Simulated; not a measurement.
# Effective band structure of Rb8Br5Cl3 (Br on 62 % of the Cl sites, one arrangement), part 2 of 2

Aim: the bands of Rb8Br5Cl3 (Br on 62 % of the Cl sites, one arrangement) unfolded onto the small cell's zone, to see what the second element does to them.

DFT, PBE, plane-wave PAW, default files, scalar-relativistic (the session's first sound run).

So far, gap on the k-mesh (eV): step 3 (effective bands) 4.50.

The structure was built from a prototype and need not be the compound's stable phase.

## 4. With LDA (continued)

A(k,E), total over k along the path and E. Zero: valence-band maximum.

Ten even steps from '_' (0.01 eV⁻¹) to '@' (3.17 eV⁻¹), each cell a mean:
```
******%%..____..::==++==----++********++++--____..==**==--..
%%##==________..::--::--::..::**%%####**::::----::::..----..
------..__::::::____..--==----------::::::------====++--__..
______--**--::..::--::____::..__________::..__________..--..
____::..____....____________::::______::__________________..
----__________________________..::--::______________________
____________________________________________________________
____________________________________________________________
____________________________________________________________
____________________________________________________________
%%%%##**++********++++====++++##%%%%%%##++==------==++++****
....----====------==++++++++==::......--==++******++++==----
____________________________________________________________
____________________________________________________________
____________________________________________________________
____________________________________________________________
____________________________________________________________
____________________________________________________________
____________________________________________________________
____________________________________________________________
%%%%@@@@@@@@@@@@@@@@@@@@@@@@@@%%%%%%%%%%%%%%%%@@@@@@%%@@@@@@
____________________________________________________________
```
Columns: k along the path (Å⁻¹) from 0 to 4.18 (not evenly spaced); rows upwards: E (eV) from -9.65 to 8.69.

Peaks of A(k,E) at the labelled points: for each region the eleven nearest the zero at most, each over 6 % of that point's highest, and the highest may be left out; weight and spread sum the levels within three half widths or 0.3 eV, so near peaks share levels. Peaks of the spectral function:

```tsv
point	weight on	E (eV)	A (1/eV)	weight near the peak	rms spread of levels (eV)
Γ	total	-8.33	9.436	3	0.013
Γ	total	-0.63	1.262	0.406	0.081
Γ	total	-0.03	7.351	2.549	0.044
Γ	total	4.07	3.17	0.991	0
Γ	total	7.19	9.087	2.919	0.023
Γ	total	8.17	6.304	1.966	0
X	total	-8.43	7.334	3.003	0.071
X	total	-0.63	2.861	1.338	0.105
X	total	-0.41	2.752	2.92	0.204
X	total	-0.17	5.012	2.036	0.105
X	total	5.39	3.181	0.993	0.001
X	total	7.03	2.969	1.004	0.044
U	total	-8.41	7.412	3.001	0.067
U	total	-0.51	4.381	2.425	0.124
U	total	6.13	2.89	0.998	0.034
U	total	7.99	4.877	1.919	0.052
K	total	-8.41	7.41	3.001	0.067
K	total	-0.41	4.396	2.439	0.136
K	total	6.13	3.094	0.983	0.016
K	total	7.99	4.733	1.908	0.055
K	total	8.79	2.591	1.047	0.086
L	total	-8.33	8.953	2.998	0.033
L	total	-1.15	3.205	0.955	0.002
L	total	-0.63	3.424	1.645	0.096
L	total	-0.17	1.561	0.88	0.144
L	total	6.67	3.101	0.983	0.018
L	total	7.39	2.652	0.974	0.054
W	total	-8.49	6.963	3.001	0.084
W	total	-0.65	3.579	2.473	0.161
W	total	-0.37	4.732	2.462	0.138
W	total	6.91	5.017	1.883	0.053
W	total	8.29	2.836	1.855	0.14
W	total	8.49	3.129	1.413	0.108
```

Edge weights, by row:

```tsv
state (among the solved points)	E (eV)	k1	k2	k3	weight
valence top	0	0	0	0	0.787
valence top	0	0	0.5	0	0.158
valence top	0	0.5	0.5	0.5	0.014
valence top	0	0.5	0	0	0.014
conduction bottom	4.07	0	0	0	0.991
```

Levels are drawn here with a half width of 0.1 eV, so heights of A(k,E) don't compare between steps with other widths.

Side by side:

```tsv
quantity	this run	base run	difference
gap on the k-mesh (eV)	4.0705	4.4956	-0.425
```

The two runs differ clearly in the gap on the k-mesh: 4.07 eV against 4.50 eV.

At this level the gap is 4.07 eV on the k-mesh of the self-consistent run, which can miss the band edges.

## 5. Results

```yaml
least_gap_of_the_main_run_on_its_meshes_and_path: 4.50 eV
valence_top_among_the_solved_points: 0.00 eV, weight 0.77 at (0.00, 0.00, 0.00) of the small cell's zone
conduction_bottom_among_the_solved_points: 4.50 eV, weight 0.99 at (0.00, 0.00, 0.00) of the small cell's zone
weight_of_the_stored_levels_near_the_edges_6_ev_each_way_at_most_held_by_levels_of_under_half_a_state: 48 %, in 21.1 levels a point
strongest_listed_peak_within_13_ev_of_the_zero_at_1486p7_ev: 8.4 eV binding, mostly Rb 4p
strongest_listed_peak_within_13_ev_of_the_zero_at_21p2_ev: 0.4 eV binding, mostly Br 4p
```

In words: In Rb8Br5Cl3 (Br on 62 % of the Cl sites, one arrangement), 36 % of the unfolded weight of the stored levels near the edges (6 eV each way at most) lies in levels of weight 0.8 or more, which follow one band of the small cell, and 48 % in levels under 0.5 (counting the strongest levels, 40 or so a point); close or degenerate levels can share a band's weight without a visible splitting, and the cell has a gap of 4.50 eV. At 1486.7 eV the valence spectrum has its highest listed peaks within 13 eV at 0.3 eV (Br 4p), 8.4 eV (Rb 4p) and 12.2 eV (Br 4s). The shell named is the one with most of the intensity, cross sections included, not always the one with most states there. In the main run, from 1486.7 eV towards hard X-rays the Rb 4s share grows by 16 points, as its cross section falls more slowly with photon energy than those of the shells it gains on. With LDA, the gap moves from 4.50 to 4.07 eV. The spectra rest on a 4×4×4 mesh, so closely spaced maxima can be ripples of the mesh. Semilocal Kohn–Sham gaps are too small. Point labels of the unfolded spectra are those of the small cell's ideal zone; band tables of other cells use their own zones, and a strained cell shifts the points a little. One cell of 16 atoms and one direction of each star were sampled; over many such cells the split levels would merge into broadened bands.

What the underlying runs cost (Rb8Br5Cl3, 16 atoms, k-mesh 4×4×4, cutoff 420 eV), all on 4 threads of Intel Xeon Platinum 8488C (Sapphire Rapids), shared host:

| run | level | wall time |
| --- | --- | --- |
| relaxation of atoms | PBE | 14 s |
| SCF, states at listed k-points, fields at the nuclei and DOS | PBE | 41 s |
| SCF and states at listed k-points | LDA | 38 s |

[Logs are printed without paths, hosts, clocks, repeated set-up lines and the standing remarks that a program may print on its own settings, such as how far it seeks lower states.]

[Hosts, paths, dates, database ids (printed as entryN), source tags and the programs' standing remarks are cut or masked in the printed files.]

[Maps of the electrostatic potential energy from the program leave out the sawtooth potential of an applied field or a dipole correction, so their vacuum need not be flat; work functions include it.]
